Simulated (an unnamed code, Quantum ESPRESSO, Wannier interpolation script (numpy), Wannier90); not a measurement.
# 1T MnI2 monolayer: intrinsic Hall effects, part 2 of 2

Wanted: a Wannier model of 1T MnI2 monolayer with spin–orbit coupling, checked against the run, and its Hall response.

unnamed code; PBE with U = 4 eV on Mn, plane waves, spinors with spin–orbit coupling; Wannier interpolation.

So far. Step 5 (Topological invariants): All planes carry Chern number 0, so the filled bands give no quantised Hall current. Step 6 (Overlaps and projections): The run wrote the overlaps, projections and energies for the next step.

## (7) Sums over the zone

Level of this step: Wannier interpolation of PBE+U plane-wave DFT on spinors with spin-orbit coupling, norm-conserving fully relativistic potentials; rigid bands, intrinsic parts; majority spin along the axis (Wannier interpolation script (numpy)).

Now the model is summed over the zone. Several meshes show the convergence; the finer ones use the symmetry of the state to skip equivalent points.

A script picks the subspace from the projections, lowers the spread by a short descent, and takes spin and orbital operators from the orthonormalised projections. Pairs of states closer than 0.02 eV are damped in the spin and orbital sums (the key broadening serves the optics alone). Meshes are rounded to multiples of the Wannier mesh, and the results are averaged over the point group, which imposes its zeros and equalities. The tops of the windows are set anew from the energies on the Wannier mesh. The cell holds 16.2 Å along the normal, vacuum included. Logs give S/cm of that cell; tables and results give the sheet's conductance, and components with a current or field along the normal have no meaning. The axis is that of the majority spin, which the programs print as a positive magnetization.

berry.in reads:

```
seed = w
model = projections
fermi_energy = -0.12054
temperature = 100
threads = 4
moments = 0.000 0.000 4.280  0.000 0.000 0.036  0.000 0.000 0.036
meshes = 44 44 1  96 96 1  144 144 1
reduce_mesh = true
outer_window = -14.08 9.86
frozen_window = -14.08 2.29
subspace_iterations = 15
spread_steps = 150
start = atomic
broadening = 0.1
plane = -0.5 -0.5 -0.0  1 0 0  0 1 0
plane_points = 61
tight_binding_limit = true
bands_file = bands.tsv
path = 0 0 0  0.5 0 0  0.33333333 0.33333333 0  0 0 0
check_window = 2.84
```

Launch:

```
$ python berry.py berry.in
```

Numbers of over 12 decimals in the logs are rounded to 6 here.

The program printed:

```text
Wannier interpolation of Berry-phase quantities

 bands 69, functions 28, k-points 16 (4 4 1), neighbours 8
 states in the outer window: 54 to 60; frozen: 27 to 27
 subspace: Omega_I = 35.4598 A^2 after 15 iterations; least singular value of the projections 5.00e-01; spread descent 150 steps; share on the trial orbitals 0.9816
 total spread 42.1366 A^2
   n      centre (A)                     spread (A^2)
   1   -0.0001   -0.0001    8.1050     3.8315
   2    0.0001    0.0000    8.1050     3.2403
   3    0.0000    0.0000    8.1051     0.5730
   4    0.0006    0.0000    8.1051     1.2235
   5    0.0000    0.0000    8.1050     0.5684
   6   -0.0005    0.0000    8.1050     1.0744
[...]
sums are averaged over 12 operations of the point group (6 with time reversal)

 bands on the path within 2.84 eV of the Fermi level: miss against the run's own, r.m.s. 61.9 meV, largest 616 meV (984 levels)
 model ready after 4 s

 anomalous Hall conductivity at the Fermi level (S/cm)
   mesh            T = 0: yz          zx          xy    |  T: yz          zx          xy       seconds   points summed
   44   44    1          0.0         0.0         0.0  |         0.0         0.0         0.0       1.5      1936
   96   96    1          0.0         0.0         0.0  |         0.0         0.0         0.0       0.8       976
  144  144    1          0.0         0.0         0.0  |         0.0         0.0         0.0       1.6      2032
 mesh 44 44 1: spin Hall z:xy x:yz y:zx       0.4       0.0      -0.8; orbital     -14.4     -12.0     -21.6; Nernst   0.000   0.000   0.000
 mesh 96 96 1: spin Hall z:xy x:yz y:zx       0.4       0.0      -0.8; orbital     -14.4     -12.0     -21.5; Nernst   0.000   0.000   0.000
 mesh 144 144 1: spin Hall z:xy x:yz y:zx       0.4       0.0      -0.8; orbital     -14.4     -12.0     -21.5; Nernst   0.000   0.000   0.000
 without the off-diagonal position elements, mesh 96 96 1, at T:         0.0         0.0         0.0
 largest part removed by the averaging on the shifted mesh 44 44 1 (noise of model and mesh): ahc 0, shc 0, ohc 1

 at the Fermi level, T = 100 K: states below 21.000, density of states 0.000 /eV a cell
[...]
plasma energies xx yy zz (eV):    0.000    0.000    0.000
 spin moment of the model (muB):    0.000    0.000    4.970
 orbital moment about the atoms (muB):   0.0000   0.0000   0.0206
 spin Hall conductivity ((hbar/e) S/cm); rows current, columns field
   x        -0.2        0.0        0.0
             0.0        0.2        0.0
             0.0        0.8        0.0
   y         0.0        0.2        0.0
             0.2        0.0        0.0
            -0.8        0.0        0.0
   z         0.0        0.4        0.0
            -0.4        0.0        0.0
             0.0        0.0        0.0
 orbital (atom-centred) Hall conductivity ((hbar/e) S/cm); rows current, columns field
   x        -3.2        0.0        0.0
             0.0        3.2      -12.0
             0.0       21.5        0.0
   y         0.0        3.2       12.0
             3.2        0.0        0.0
           -21.5        0.0        0.0
   z         0.0      -14.4        0.0
            14.4        0.0        0.0
             0.0        0.0        0.0
[...]
curvature map on 61 x 61 points: largest |Omega| x y z (A^2)        0.2        0.3        0.8

 done after 11 s
```

Wall time 12 s (4 threads of Arm Neoverse N1, shared host); peak memory 0.13 GiB.

The model misses the run's bands near the Fermi energy by more than 50 meV r.m.s. or 400 meV, so its sums are not taken as properties.

This step gave:

| Quantity | Value |
| --- | --- |
| least singular value of the projections | 0.5003 |
| miss along the path near the Fermi energy, r.m.s. | 0.06189 eV |
| miss along the path near the Fermi energy, largest | 0.6164 eV |

## (8) Another try

This run tests a mistake that is easy to make.

berry.in reads:

```
seed = w
model = projections
fermi_energy = -0.12054
temperature = 100
threads = 4
moments = 0.000 0.000 4.280  0.000 0.000 0.036  0.000 0.000 0.036
meshes = 44 44 1  96 96 1
reduce_mesh = true
subspace_iterations = 15
spread_steps = 150
start = atomic
broadening = 0.1
outer_window = -14.08 0.88
frozen_window = -14.08 -0.12
bands_file = bands.tsv
path = 0 0 0  0.5 0 0  0.33333333 0.33333333 0  0 0 0
check_window = 2.84
```

Launch:

```
$ python berry.py berry.in
```

The program printed:

```text
Wannier interpolation of Berry-phase quantities

 bands 69, functions 28, k-points 16 (4 4 1), neighbours 8
 states in the outer window: 21 to 21; frozen: 21 to 21
 Error: fewer states in the outer window than functions at some k-point
```

Wall time 0.82 s (4 threads); peak memory 0.1 GiB.

The run ended with an error.

The program's message: “Error: fewer states in the outer window than functions at some k-point”

The change that led to it: outer_window = "-14.08 0.88" and frozen_window = "-14.08 -0.12".

The subspace is picked from the outer window, which must hold at least as many states as functions at every k-point. Its top has to go up.

## (9) A changed input

This run tests a mistake that is easy to make.

input.yaml reads:

```yaml
crystal:
  lattice:
    - [4.2245032358, 0.0, 0.0]
    - [-2.1122516179, 3.6585271206, 0.0]
    - [0.0, 0.0, 16.21]
  atoms:
    - { symbol: Mn, position: [0.0, 0.0, 0.5], spin: 4.0, spin_axis: [0.0, 0.0, 1.0] }
    - { symbol: I, position: [0.3333333333, 0.6666666667, 0.6033358349] }
    - { symbol: I, position: [0.6666666667, 0.3333333333, 0.3966641651] }
kpoints:
  mp_grid: { grid: [6, 6, 1] }
scf:
  occupations: { method: fermi_dirac, width: 0.05 }
  n_extra_bands: 9
  max_iter: 120
  lower_state_search: "off"
hamiltonian:
  xc: pbe
  pseudopotentials: { kind: nc_fr }
  hubbard: { sites: [{ species: Mn, l: d, u_eff: 4.0 }] }
magnetization:
  noncollinear: true
  spin_orbit: true
basis:
  ecutwfc: 1040.0
checkpoint:
  read: ck
  post_process_only: true
output:
  wannier:
    kmesh: [4, 4, 1]
    projections:
      - { species: Mn, l: s, shell: 4 }
      - { species: Mn, l: d, shell: 3 }
      - { species: I, l: s, shell: 5 }
      - { species: I, l: p, shell: 5 }
    seedname: w
    disentanglement: { window: [-14.08, 0.38], conv_tol: 1.0e-07, mix: 1.0 }
    minimise: true
    stability_check: false
    conv_tol: 1.0e-05
    max_iter: 1500
    write_tb: true
    ahc: { kmesh: [12, 12, 1], sigma_tolerance_s_per_cm: 50.0 }
```

Launch:

```
$ dft run input.yaml --threads 4 --pin off --max-ram 10240MiB --backend cpu --events-out ev --progress --plain --runs-dir out
```

The program printed:

```text
Warning: basis.ecutwfc = 1040 eV is below the records' recommended 1306.14654 eV, and the density's cutoff is lower with it unless basis.ecutrho_ratio is high enough to keep the records' density cutoff: compare with a run at a higher cutoff
scf.n_extra_bands = 9 over 29 filled bands (N_el = 29.0): the run solves 38 bands
Engine: dft, aarch64-unknown-linux-gnu
Pseudopotentials: kind: nc_fr
Pseudopotential: Mn, nc_fr, valence charge 15, recommended cutoff 1306.14654 eV (normal), Mn.nc_fr.paw (PseudoDojo's, or run here from an input of PseudoDojo's: the run reads no file of this project's for it)
Pseudopotential: I, nc_fr, valence charge 7, recommended cutoff 952.398519 eV (normal), I.nc_fr.paw (PseudoDojo's, or run here from an input of PseudoDojo's: the run reads no file of this project's for it)
Functional definition: PBE
  parameter kappa = 0.804
  parameter beta = 0.066725
  exchange = pbe_x(kappa = kappa, mu = beta*pi^2/3)
  correlation = pbe_c(beta = beta)
davidson cushion auto → off  (block headroom 9 ≥ Hubbard manifold empty extent 5; pin scf.eigensolver.cushion to override)
Crystal: 3 atoms, lattice volume = 250.533 Å³
Basis set: ecut = 1040 eV, 19033 PW (Γ)
Bands: 38, of which v1, the nominal top of the filled ones, is band 29 counted from 1 (28 counted from 0)
Symmetry: 6 space group operations + 6 with time reversal
Magnetic group: BNS 164.89 (UNI 1319), of the structure as read, at distance tolerance 6.3e-5 Å
k-points: 7 of 36 (time reversal used)
Projection manifold: j_resolved (fully-relativistic pseudo-atomic orbitals)
Non-local potential: Mn, projectors of the file, l = 0: 2, l = 1: 4, l = 2: 4
Non-local potential: I, projectors of the file, l = 0: 2, l = 1: 4, l = 2: 4, l = 3: 4
Initial density: read from a saved state, or passed on in memory by an earlier SCF of this step, an earlier step, the calling program or the single point that the run made first
Stability of the state it starts from, as read at its close in the noncollinear treatment: not read negative (Ritz values of 1 − χ₀K, real part plus size of imaginary part, from 0.37 to 0.99, by its mixing steps under the symmetry group of the SCF that read it)
Starting moments: Σ|m| = 4 μB on 1 of 3 sites; this step starts from the density that it was given
Initial wavefunctions: pseudopotential atomic-orbital guess
Functional: x = pbe(κ = 0.804, μ = 0.219515), c = pbe(β = 0.066725)
NSCF: frozen V_eff on 7 k-points
SCF 1: post-processed at a frozen density
NSCF: frozen V_eff on 6 k-points
WARN: eigensolver did not converge (k=0): 2 band(s) unlocked after 20 sweeps at ethr=1.00e-12 eV (storage-precision floor; scheduled 1.00e-12 eV) (lowest unlocked band 36, counted from 0; max residual 7.70e-5 eV among the unlocked bands, 7.70e-5 eV over every band; other slots of this pass that fall short are told together in one closing line; warning suppressed until the next SCF loop or pass starts)
WARN: eigensolver did not converge in 6 slots of this pass, the one above among them; of largest residual over every band (k=4): 2 band(s) unlocked (lowest unlocked band 36, counted from 0; max residual 2.24e-2 eV among the unlocked bands, 2.24e-2 eV over every band); of lowest unlocked band (k=1): band 35
the Wannier pass solved 6 of the 16 points of its mesh, and has the states at the others by symmetry: states obtained by the crystal's operations at points that were solved too leave a residual of 3.44e-13 eV (read by the count's bands and the next), within 1.67e-5 eV
post-processed at a frozen density (a non-self-consistent diagonalisation pass)
Frozen density: held to its close (this run's Kohn–Sham map moves it by 1.002 times the closing residual that it is held to, a close tighter than 2.5e-8 e/Å³ being held as that figure; up to 4 times is held)
Magnetization: |M| = 4.9984 μB,  M = (+0.0000, -0.0000, +4.9984) μB
Absolute magnetization: 5.0036 μB (∫|m|)
  site 0: m = (+0.0000, +0.0000, +4.6723) μB, |m| = 4.6723 μB  (R = 1.22 Å)
  site 1: m = (+0.0000, -0.0000, +0.0380) μB, |m| = 0.0380 μB  (R = 1.22 Å)
  site 2: m = (+0.0000, +0.0000, +0.0380) μB, |m| = 0.0380 μB  (R = 1.22 Å)
Free energy (F): -3668.845472 eV
Harris-Foulkes:  -3668.845472 eV  (|F-HF|=2.56e-8)
Internal energy: -3668.845472 eV  (E = F + TS)
E sigma→0 (E₀):  -3668.845472 eV
Fermi energy:    -0.158358 eV
--- Per-component energies (eV) ---
  E_band       = -590.632406
  E_kinetic    = 1494.893674
  E_local      = -10562.997560  (includes V_loc(G=0)·N_el)
  E_nonlocal   = -98.206164
  E_hartree    = 4600.291297
  E_xc         = -716.002679
  E_vxc        = -615.343076  (∫ρ·V_xc dr)
  E_hubbard    = 0.453823  (on-site DFT+U / exact-exchange correction)
  E_vhub       = -9.559016  (the Hubbard potential's part of the band-sum identity)
  E_ewald      = 1612.722137
  E_smearing   = -0.000000  (= −TS)
  E_closure    = 0.000000  (closes the sum)
  Σ components = -3668.845472   (vs F -3668.845472, Δ=0.00e0)
--- Hubbard shell moments (per corrected site; Tr N, ν in electrons; μ in μ_B) ---
  shell 0: Tr N=5.2333  μ_S=(-0.0000, +0.0000, +4.7530)  μ_L=(-0.0000, +0.0000, +0.0187)  μ=(-0.0000, +0.0000, +4.7717)  ν=0.0253 along (-0.000, +0.000, +1.000)
--- Band table (eV; the first three rows and the last of 7) ---
  k-point 0: bands = [... 25 lower, -2.1294, -1.8760, -1.8036, -1.4583, 1.5503, 1.5942, 1.5993, 1.6385, ... 5 higher]
  k-point 1: bands = [... 25 lower, -2.3528, -2.2358, -2.1302, -1.7325, 1.5210, 1.7974, 1.8733, 1.9257, ... 5 higher]
  k-point 2: bands = [... 25 lower, -2.8282, -2.6953, -2.1647, -1.8413, 1.3358, 1.6580, 1.8966, 1.9724, ... 5 higher]
  k-point 6: bands = [... 25 lower, -3.0026, -2.8990, -2.4418, -2.2600, 1.7790, 1.8801, 1.9322, 2.0284, ... 5 higher]
Error: output.wannier: at mesh point 0 (counted from 0) output.wannier.disentanglement.window holds 21 states for 28 functions, beside 0 of inner shells that are left out. Raise the window's top, and output.wannier.disentanglement.top_band where it is typed. No Wannier file is written
```

Wall time 64 s (4 threads); peak memory 2.3 GiB.

The run ended with an error.

The program's message: “Error: output.wannier: at mesh point 0 (counted from 0) output.wannier.disentanglement.window holds 21 states for 28 functions, beside 0 of inner shells that are left out. Raise the window's top, and …”

The fault put into the input: outer window too narrow.

The subspace is picked from the outer window, which must hold at least as many states as functions at every k-point. Its top has to go up.

## (10) Summary of results

```json
{
  "Hall conductivities": "none obtained"
}
```

In words: No Hall value is taken from this chain: the model missed its limits, as told above.

[Logs and program files are shortened in this print: banners, set-up blocks, solver, clock and traceback lines can be left out without a mark of their own.]

[Logs are printed without paths, hosts, clocks, repeated set-up lines and the standing remarks that a program may print on its own settings, such as how far it seeks lower states.]

[Hosts, paths, dates, database ids (printed as entryN), source tags and the programs' standing remarks are cut or masked in the printed files.]

[Where a cell is said to come from a database of computed structures, the database is the Materials Project.]

[Lattice constants of own cells that a recipe calls measured were typed without a cited source.]

[This study's Quantum ESPRESSO runs used version 7.5.]
